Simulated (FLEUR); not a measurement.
# Os/1 ML Co on Os(0001), fcc site, 2 substrate layers: which magnetic order is lowest, part 2 of 3

Aim: find out whether Os/1 ML Co on Os(0001), fcc site, 2 substrate layers carries moments, and which collinear order costs least.

FLEUR MaX-R8.1; PBE; all-electron FLAPW film, Dirac cores, scalar-relativistic bands.

So far, largest spin moment in the muffin-tin sphere (μB): step 2 (run 1 (ferro +)) 1.37.

## 3. Run 2 (antiferro q=(0,1/2,0) +-)

Reversing part of the moments tests the sign of the couplings between them.

The cell is doubled to 8 atoms to hold this order. The mesh is halved along the doubled vector, so that both cells sample the same points. The k list default-1 (kpts.xml, not shown) is a Γ-centred 12×6×1 mesh.

Input file inp.xml:

```
<?xml version="1.0" encoding="UTF-8" standalone="no"?>
<fleurInput fleurInputVersion="0.39">
   <comment>
      CoOs3
   </comment>
   <calculationSetup>
      <cutoffs Kmax="3.6" Gmax="10.8" GmaxXC="10.8" numbands="0"/>
      <scfLoop itmax="120" minDistance="0.00002" maxIterBroyd="25" imix="Anderson" alpha="0.03" precondParam="0.0" spinf="2.0" sdNocoIR="T"/>
      <coreElectrons ctail="T" frcor="F" kcrel="0" coretail_lmax="0"/>
      <xcFunctional name="pbe" relativisticCorrections="F"/>
      <magnetism jspins="2"/>
      <soc l_soc="F" theta="0.0" phi="0.0" spav="F"/>
      <expertModes spex="0" secvar="F"/>
      <geometryOptimization l_f="F" forcealpha="1.0" forcemix="BFGS" epsdisp="0.00001" epsforce="0.00001"/>
      <ldaU l_linMix="F" mixParam="0.05" spinf="1.0"/>
   </calculationSetup>
   <cell>
      <bzIntegration valenceElectrons="118.0" mode="hist" fermiSmearingEnergy="0.00183747">
         <kPointListSelection listName="default-1"/>
         <xi:include xmlns:xi="http://www.w3.org/2001/XInclude" href="kpts.xml"> </xi:include>
      </bzIntegration>
      <xi:include xmlns:xi="http://www.w3.org/2001/XInclude" href="sym.xml"> </xi:include>
      <filmLattice scale="1.0" dVac="17.47" dTilda="19.97">
         <bravaisMatrixFilm>
            <row-1>    5.1667001972688604     0.0000000000000000</row-1>
            <row-2>   -5.1667001972688604     8.9489870356557599</row-2>
         </bravaisMatrixFilm>
         <vacuumEnergyParameters vacuum="1" spinUp="-.25" spinDown="-.25"/>
         <vacuumEnergyParameters vacuum="2" spinUp="-.25" spinDown="-.25"/>
      </filmLattice>
   </cell>
   <atomSpecies>
      <species name="Osmium (Os)" element="Os" atomicNumber="76">
         <mtSphere radius="2.35" gridPoints="777" logIncrement="0.017"/>
         <atomicCutoffs lmax="10" lnonsphr="8"/>
         <electronConfig flipSpins="F">
            <coreConfig>(1s1/2) (2s1/2) (2p1/2) (2p3/2) (3s1/2) (3p1/2) (3p3/2) (4s1/2) (3d3/2) (3d5/2) (4p1/2) (4p3/2) (5s1/2) (4d3/2) (4d5/2) (4f5/2) (4f7/2)</coreConfig>
            <valenceConfig>(5p1/2) (5p3/2) (6s1/2) (5d3/2) (5d5/2)</valenceConfig>
            <stateOccupation state="(5d3/2)" spinUp="1.200000" spinDown="1.200000"/>
            <stateOccupation state="(5d5/2)" spinUp="1.800000" spinDown="1.800000"/>
         </electronConfig>
         <energyParameters s="6" p="6" d="5" f="5"/>
         <lo type="SCLO" l="1" n="5" eDeriv="0"/>
      </species>
      <species name="Cobalt (Co2.000" element="Co" atomicNumber="27">
         <mtSphere radius="2.35" gridPoints="777" logIncrement="0.016"/>
         <atomicCutoffs lmax="10" lnonsphr="8"/>
         <electronConfig flipSpins="F">
            <coreConfig>(1s1/2) (2s1/2) (2p1/2) (2p3/2)</coreConfig>
            <valenceConfig>(3s1/2) (3p1/2) (3p3/2) (4s1/2) (3d3/2) (3d5/2)</valenceConfig>
            <stateOccupation state="(3d3/2)" spinUp="1.5" spinDown="1.3"/>
            <stateOccupation state="(3d5/2)" spinUp="3.0" spinDown="1.2"/>
         </electronConfig>
         <energyParameters s="4" p="4" d="3" f="4"/>
         <lo type="SCLO" l="0" n="3" eDeriv="0"/>
         <lo type="SCLO" l="1" n="3" eDeriv="0"/>
      </species>
      <species name="Cobalt (Co-2.000" element="Co" atomicNumber="27">
         <mtSphere radius="2.35" gridPoints="777" logIncrement="0.016"/>
         <atomicCutoffs lmax="10" lnonsphr="8"/>
         <electronConfig flipSpins="F">
            <coreConfig>(1s1/2) (2s1/2) (2p1/2) (2p3/2)</coreConfig>
            <valenceConfig>(3s1/2) (3p1/2) (3p3/2) (4s1/2) (3d3/2) (3d5/2)</valenceConfig>
            <stateOccupation state="(3d3/2)" spinUp="1.3" spinDown="1.5"/>
            <stateOccupation state="(3d5/2)" spinUp="1.2" spinDown="3.0"/>
         </electronConfig>
         <energyParameters s="4" p="4" d="3" f="4"/>
         <lo type="SCLO" l="0" n="3" eDeriv="0"/>
         <lo type="SCLO" l="1" n="3" eDeriv="0"/>
      </species>
   </atomSpecies>
   <atomGroups>
      <atomGroup species="Osmium (Os)">
         <filmPos label="                   1">.0000000000 .0000000000 -5.9853690091</filmPos>
         <force calculate="T" relaxXYZ="TTT"/>
      </atomGroup>
      <atomGroup species="Osmium (Os)">
         <filmPos label="                   2">.0000000000 1.000/2.000 -5.9853690091</filmPos>
         <force calculate="T" relaxXYZ="TTT"/>
      </atomGroup>
      <atomGroup species="Osmium (Os)">
         <filmPos label="                   3">-1.000/3.000 1.000/6.000 -1.9038207639</filmPos>
         <force calculate="T" relaxXYZ="TTT"/>
      </atomGroup>
      <atomGroup species="Osmium (Os)">
         <filmPos label="                   4">-1.000/3.000 -1.000/3.000 -1.9038207639</filmPos>
         <force calculate="T" relaxXYZ="TTT"/>
      </atomGroup>
      <atomGroup species="Cobalt (Co2.000">
         <filmPos label="                   5">1.000/3.000 1.000/3.000 2.0407741226</filmPos>
         <force calculate="T" relaxXYZ="TTT"/>
      </atomGroup>
      <atomGroup species="Cobalt (Co-2.000">
         <filmPos label="                   6">1.000/3.000 -1.000/6.000 2.0407741226</filmPos>
         <force calculate="T" relaxXYZ="TTT"/>
      </atomGroup>
      <atomGroup species="Osmium (Os)">
         <filmPos label="                   7">.0000000000 .0000000000 5.9853690091</filmPos>
         <force calculate="T" relaxXYZ="TTT"/>
      </atomGroup>
      <atomGroup species="Osmium (Os)">
         <filmPos label="                   8">.0000000000 1.000/2.000 5.9853690091</filmPos>
         <force calculate="T" relaxXYZ="TTT"/>
      </atomGroup>
   </atomGroups>
   <output dos="F" band="F" slice="F">
      <bandDOS minEnergy="-.5*Htr" maxEnergy="0.5*Htr" sigma="0.015" storeEVData="T"/>
      <plotting iplot="0" polar="F">
         <plot TwoD="T" vec1="  1.0  0.0  0.0" vec2="  0.0  1.0  0.0" vec3="  0.0  0.0  1.0" zero="  0.0  0.0 -0.5" file="plot"/>
      </plotting>
      <moessbauerParams electricFieldGradient="F" isomerShift="F" coreHyperfine="F" valenceHyperfine="F"/>
   </output>
</fleurInput>
```

Input file crystal.txt:

```
CoOs3
&input film=T cartesian=F /
2.73410000000  0.00000000000  0.00000000000
-2.73410000000  4.73560000000  0.00000000000
0.00000000000  0.00000000000  1.00000000000
1.8897261246
1.0 1.0 1.0

8
76 0.00000000000  0.00000000000  -5.98536900914
76 0.00000000000  0.50000000000  -5.98536900914
76 0.66666650000  0.16666650000  -1.90382076392
76 0.66666650000  0.66666650000  -1.90382076392
27 0.33333350000  0.33333350000  2.04077412261 : 2.000
27 0.33333350000  0.83333350000  2.04077412261 : -2.000
76 0.00000000000  0.00000000000  5.98536900914
76 0.00000000000  0.50000000000  5.98536900914

&kpt div1=12 div2=6 div3=1 gamma=T /
```

Run with:

```console
> OMP_NUM_THREADS=1 inpgen -f crystal.txt > inpgen.log  # inp.xml is then edited as shown
> OMP_NUM_THREADS=1 mpirun -n 4 fleur_MPI > fleur.log
```

What it wrote:

```text
[banner, memory and clock lines left out]
Welcome to FLEUR        (www.flapw.de)
      MaX-Release 8.1          (www.max-centre.eu)

 ========== k-point set info ==========
 Selected k-point list: default-1
 k-point list type: mesh
 0 x 0 x 0
 Number of k points: 40

 ------------Calculation Setup---------------------------
 Number of PE/node        :            4
 Number of OMP-threads    :            1
 k-points in parallel     :            4
 pe's per k-point         :            1
 No of k-point loops      :           10
 Eigenvalue solver        :       lapack
 Number of basis functions:          800
 Approximate size of matrices (H+S) per k-point:         0.019 GB
 Iteration:     1   Distance:      32.24390757 me/bohr^3
 Iteration:     2   Distance:      16.89332569 me/bohr^3
 Iteration:     3   Distance:      13.96530161 me/bohr^3
 Iteration:     4   Distance:      13.33592837 me/bohr^3
 Iteration:     5   Distance:      11.37358967 me/bohr^3
 Iteration:     6   Distance:       9.39602858 me/bohr^3
 Iteration:     7   Distance:       6.94757288 me/bohr^3
 Iteration:     8   Distance:       4.71774625 me/bohr^3
 Iteration:     9   Distance:       5.13783516 me/bohr^3
 Iteration:    10   Distance:       4.30012734 me/bohr^3
[... 48 iterations left out ...]
 Iteration:    59   Distance:       0.00011413 me/bohr^3
 Iteration:    60   Distance:       0.00010217 me/bohr^3
 Iteration:    61   Distance:       0.00016438 me/bohr^3
 Iteration:    62   Distance:       0.00010513 me/bohr^3
 Iteration:    63   Distance:       0.00004655 me/bohr^3
 Iteration:    64   Distance:       0.00004096 me/bohr^3
 Iteration:    65   Distance:       0.00003900 me/bohr^3
 Iteration:    66   Distance:       0.00005963 me/bohr^3
 Iteration:    67   Distance:       0.00002385 me/bohr^3
 Iteration:    68   Distance:       0.00001593 me/bohr^3

 ********************************************************************
 Run finished successfully
 Stop message:
   all done
 ********************************************************************

--- out.xml (last complete iteration) ---
<iteration numberForCurrentRun="   68" overallNumber="   68">
         [... left out ...]
         <bandgap value="0.0000000039" units="eV"/>
         <sumValenceSingleParticleEnergies value="-131.6954849014" units="Htr"/>
         <FermiEnergy value="-0.2046767038" units="Htr"/>
         <valenceDensity>
            <mtCharges spin="1">
               <mtCharge atomType="1" total="5.8310137" s="0.1989190" p="3.1082430" d="2.4978980" f="0.0205962"/>
               <mtCharge atomType="2" total="5.8510420" s="0.2003093" p="3.1081445" d="2.5166631" f="0.0205980"/>
               <mtCharge atomType="3" total="5.8823000" s="0.1998136" p="3.1370144" d="2.5113529" f="0.0274798"/>
               <mtCharge atomType="4" total="5.8704683" s="0.2004872" p="3.1383360" d="2.4974513" f="0.0275444"/>
               <mtCharge atomType="5" total="8.5128576" s="1.2099128" p="3.2236333" d="4.0571274" f="0.0170300"/>
               <mtCharge atomType="6" total="7.6204497" s="1.2036464" p="3.2197591" d="3.1746123" f="0.0171721"/>
               <mtCharge atomType="7" total="5.7684434" s="0.2032066" p="3.0940338" d="2.4499055" f="0.0170783"/>
               <mtCharge atomType="8" total="5.8368054" s="0.2034731" p="3.0942338" d="2.5179485" f="0.0169832"/>
            </mtCharges>
            <mtCharges spin="2">
               <mtCharge atomType="1" total="5.8510420" s="0.2003093" p="3.1081445" d="2.5166631" f="0.0205980"/>
               <mtCharge atomType="2" total="5.8310137" s="0.1989190" p="3.1082430" d="2.4978980" f="0.0205962"/>
               <mtCharge atomType="3" total="5.8704684" s="0.2004872" p="3.1383360" d="2.4974513" f="0.0275444"/>
               <mtCharge atomType="4" total="5.8823000" s="0.1998136" p="3.1370144" d="2.5113529" f="0.0274798"/>
               <mtCharge atomType="5" total="7.6204498" s="1.2036463" p="3.2197590" d="3.1746125" f="0.0171721"/>
               <mtCharge atomType="6" total="8.5128578" s="1.2099128" p="3.2236333" d="4.0571275" f="0.0170300"/>
               <mtCharge atomType="7" total="5.8368054" s="0.2034731" p="3.0942338" d="2.5179485" f="0.0169832"/>
               <mtCharge atomType="8" total="5.7684435" s="0.2032067" p="3.0940338" d="2.4499056" f="0.0170783"/>
            </mtCharges>
            <spinDependentCharge spin="1" total="59.0000002" interstitial="7.4906023" mtSpheres="51.1733801" vacuum1="0.1691809" vacuum2="0.1668370"/>
            <spinDependentCharge spin="2" total="59.0000006" interstitial="7.4906022" mtSpheres="51.1733805" vacuum1="0.1691809" vacuum2="0.1668370"/>
            <totalCharge value="118.0000008160"/>
         </valenceDensity>
         [... left out ...]
         <coreStates atomType="     7" atomicNumber=" 76" spin="1" kinEnergy="   9748.1741863652" eigValSum="  -5315.1096107424" lostElectrons=" 0.003001">
            <state n="1" l="0" j="0.5" energy="-2711.0463757441" weight="1.0000000000"/>
            <state n="2" l="0" j="0.5" energy="-471.8245211250" weight="1.0000000000"/>
            <state n="2" l="1" j="0.5" energy="-451.6658783084" weight="1.0000000000"/>
            <state n="2" l="1" j="1.5" energy="-395.3857084924" weight="2.0000000000"/>
            <state n="3" l="0" j="0.5" energy="-109.8094025424" weight="1.0000000000"/>
            <state n="3" l="1" j="0.5" energy="-100.8079317055" weight="1.0000000000"/>
            <state n="3" l="1" j="1.5" energy="-88.5342295187" weight="2.0000000000"/>
            <state n="4" l="0" j="0.5" energy="-23.1912146375" weight="1.0000000000"/>
            <state n="3" l="2" j="1.5" energy="-73.4874178601" weight="2.0000000000"/>
            <state n="3" l="2" j="2.5" energy="-70.8292687073" weight="3.0000000000"/>
            <state n="4" l="1" j="0.5" energy="-19.4159876358" weight="1.0000000000"/>
[... rest left out ...]
```

Wall time 33 min (4 MPI ranks of Intel Xeon Platinum 8259CL at 2.50GHz (Skylake/Cascade Lake), shared host); peak memory 3.1 GiB; 2.2 h of CPU time.

Spin moment in the muffin-tin sphere by atom:

```
atom  spin moment in the muffin-tin sphere (μB)
 Os1                                     -0.020
 Os2                                      0.020
 Os3                                      0.012
 Os4                                     -0.012
 Co5                                      0.892
 Co6                                     -0.892
 Os7                                     -0.068
 Os8                                      0.068
```

This step gave:

```
free energy                                                       : -2897430.4032 eV
program's band gap on this mesh (in a metal only a level spacing) : 3.90e-9 eV
magnetization                                                     : 0 μB
final state                                                       : antiferromagnetic
```

It lies 60.1 meV a seeded atom over the first start, and its largest moment is 0.892 μB against 1.37 μB.

## 4. Run 3 (no spin polarisation)

A spinless run gives the zero against which the gain from the moments is read.

The k list default-1 (kpts.xml, not shown) is a Γ-centred 12×12×1 mesh.

Input file inp.xml:

```
<?xml version="1.0" encoding="UTF-8" standalone="no"?>
<fleurInput fleurInputVersion="0.39">
   <comment>
      CoOs3
   </comment>
   <calculationSetup>
      <cutoffs Kmax="3.6" Gmax="10.8" GmaxXC="10.8" numbands="0"/>
      <scfLoop itmax="120" minDistance="0.00002" maxIterBroyd="25" imix="Anderson" alpha="0.03" precondParam="0.0" spinf="2.0" sdNocoIR="T"/>
      <coreElectrons ctail="T" frcor="F" kcrel="0" coretail_lmax="0"/>
      <xcFunctional name="pbe" relativisticCorrections="F"/>
      <magnetism jspins="1"/>
      <soc l_soc="F" theta="0.0" phi="0.0" spav="F"/>
      <expertModes spex="0" secvar="F"/>
      <geometryOptimization l_f="F" forcealpha="1.0" forcemix="BFGS" epsdisp="0.00001" epsforce="0.00001"/>
      <ldaU l_linMix="F" mixParam="0.05" spinf="1.0"/>
   </calculationSetup>
   <cell>
      <bzIntegration valenceElectrons="59.0" mode="hist" fermiSmearingEnergy="0.00183747">
         <kPointListSelection listName="default-1"/>
         <xi:include xmlns:xi="http://www.w3.org/2001/XInclude" href="kpts.xml"> </xi:include>
      </bzIntegration>
      <xi:include xmlns:xi="http://www.w3.org/2001/XInclude" href="sym.xml"> </xi:include>
      <filmLattice scale="1.0" dVac="17.47" dTilda="19.97">
         <bravaisMatrixFilm>
            <row-1>    5.1667001356448914     0.0000000143052268</row-1>
            <row-2>   -2.5833500802096001     4.4744935640505812</row-2>
         </bravaisMatrixFilm>
         <vacuumEnergyParameters vacuum="1" spinUp="-.25" spinDown="-.25"/>
         <vacuumEnergyParameters vacuum="2" spinUp="-.25" spinDown="-.25"/>
      </filmLattice>
   </cell>
   <atomSpecies>
      <species name="Osmium (Os)" element="Os" atomicNumber="76">
         <mtSphere radius="2.35" gridPoints="777" logIncrement="0.017"/>
         <atomicCutoffs lmax="10" lnonsphr="8"/>
         <electronConfig flipSpins="F">
            <coreConfig>(1s1/2) (2s1/2) (2p1/2) (2p3/2) (3s1/2) (3p1/2) (3p3/2) (4s1/2) (3d3/2) (3d5/2) (4p1/2) (4p3/2) (5s1/2) (4d3/2) (4d5/2) (4f5/2) (4f7/2)</coreConfig>
            <valenceConfig>(5p1/2) (5p3/2) (6s1/2) (5d3/2) (5d5/2)</valenceConfig>
            <stateOccupation state="(5d3/2)" spinUp="1.200000" spinDown="1.200000"/>
            <stateOccupation state="(5d5/2)" spinUp="1.800000" spinDown="1.800000"/>
         </electronConfig>
         <energyParameters s="6" p="6" d="5" f="5"/>
         <lo type="SCLO" l="1" n="5" eDeriv="0"/>
      </species>
      <species name="Cobalt (Co)" element="Co" atomicNumber="27">
         <mtSphere radius="2.35" gridPoints="777" logIncrement="0.016"/>
         <atomicCutoffs lmax="10" lnonsphr="8"/>
         <electronConfig flipSpins="F">
            <coreConfig>(1s1/2) (2s1/2) (2p1/2) (2p3/2)</coreConfig>
            <valenceConfig>(3s1/2) (3p1/2) (3p3/2) (4s1/2) (3d3/2) (3d5/2)</valenceConfig>
            <stateOccupation state="(3d3/2)" spinUp="1.400000" spinDown="1.400000"/>
            <stateOccupation state="(3d5/2)" spinUp="2.100000" spinDown="2.100000"/>
         </electronConfig>
         <energyParameters s="4" p="4" d="3" f="4"/>
         <lo type="SCLO" l="0" n="3" eDeriv="0"/>
         <lo type="SCLO" l="1" n="3" eDeriv="0"/>
      </species>
   </atomSpecies>
   <atomGroups>
      <atomGroup species="Osmium (Os)">
         <filmPos label="                   1">.0000000000 .0000000000 -5.9853690091</filmPos>
         <force calculate="T" relaxXYZ="TTT"/>
      </atomGroup>
      <atomGroup species="Osmium (Os)">
         <filmPos label="                   2">-1.000/3.000 1.000/3.000 -1.9038207639</filmPos>
         <force calculate="T" relaxXYZ="TTT"/>
      </atomGroup>
      <atomGroup species="Cobalt (Co)">
         <filmPos label="                   3">1.000/3.000 -1.000/3.000 2.0407741226</filmPos>
         <force calculate="T" relaxXYZ="TTT"/>
      </atomGroup>
      <atomGroup species="Osmium (Os)">
         <filmPos label="                   4">.0000000000 .0000000000 5.9853690091</filmPos>
         <force calculate="T" relaxXYZ="TTT"/>
      </atomGroup>
   </atomGroups>
   <output dos="F" band="F" slice="F">
      <bandDOS minEnergy="-.5*Htr" maxEnergy="0.5*Htr" sigma="0.015" storeEVData="T"/>
      <plotting iplot="0" polar="F">
         <plot TwoD="T" vec1="  1.0  0.0  0.0" vec2="  0.0  1.0  0.0" vec3="  0.0  0.0  1.0" zero="  0.0  0.0 -0.5" file="plot"/>
      </plotting>
      <moessbauerParams electricFieldGradient="F" isomerShift="F" coreHyperfine="F" valenceHyperfine="F"/>
   </output>
</fleurInput>
```

Input file crystal.txt:

```
CoOs3
&input film=T cartesian=F /
2.73409996739  0.00000000757  0.00000000000
-1.36704999025  2.36780002446  0.00000000000
0.00000000000  0.00000000000  1.00000000000
1.8897261246
1.0 1.0 1.0

4
76 0.00000000000  0.00000000000  -5.98536900914
76 0.66666666667  0.33333333333  -1.90382076392
27 0.33333333333  0.66666666667  2.04077412261
76 0.00000000000  0.00000000000  5.98536900914

&kpt div1=12 div2=12 div3=1 gamma=T /
```

What it wrote:

```text
[banner, memory and clock lines left out]
Welcome to FLEUR        (www.flapw.de)
      MaX-Release 8.1          (www.max-centre.eu)

 ========== k-point set info ==========
 Selected k-point list: default-1
 k-point list type: mesh
 0 x 0 x 0
 Number of k points: 20

 [... set-up left out ...]
 Iteration:     1   Distance:      35.49362190 me/bohr^3
 Iteration:     2   Distance:      15.65982763 me/bohr^3
 Iteration:     3   Distance:      15.18693196 me/bohr^3
 Iteration:     4   Distance:      15.79319788 me/bohr^3
 Iteration:     5   Distance:      10.24091965 me/bohr^3
[...]
<FermiEnergy value="-0.2054718510" units="Htr"/>
         [... left out ...]
         <totalEnergy value="   -53239.2991440375" units="Htr">
            <sumOfEigenvalues value="   -32751.1811727759">
               <coreElectrons value="-32685.3444762026"/>
               <valenceElectrons value="-65.8366965733"/>
            </sumOfEigenvalues>
         [... left out ...]
            <freeEnergy value="-53239.3011533813"/>
            <extrapolationTo0K value="-53239.3001487094"/>
         </totalEnergy>
         <densityConvergence units="me/bohr^3">
            <chargeDensity spin="1" distance="0.0000135475"/>
         </densityConvergence>
      </iteration>
```

Wall time 59 s (4 MPI ranks); peak memory 0.4 GiB; 3.9 min of CPU time.

This step gave:

```
free energy                                                       : -1448715.1872 eV
program's band gap on this mesh (in a metal only a level spacing) : 0.01222 eV
final state                                                       : non-magnetic (no spin polarisation)
```

It lies 74.5 meV a seeded atom over the first start.

(Continued in part 3 of 3.)

[Logs and program files are shortened in this print: banners, set-up blocks, solver, clock and traceback lines can be left out without a mark of their own.]

[Logs are printed without paths, hosts, clocks, repeated set-up lines and the standing remarks that a program may print on its own settings, such as how far it seeks lower states.]

[Hosts, paths, dates, database ids (printed as entryN), source tags and the programs' standing remarks are cut or masked in the printed files.]

[Where a cell is said to come from a database of computed structures, the database is the Materials Project.]
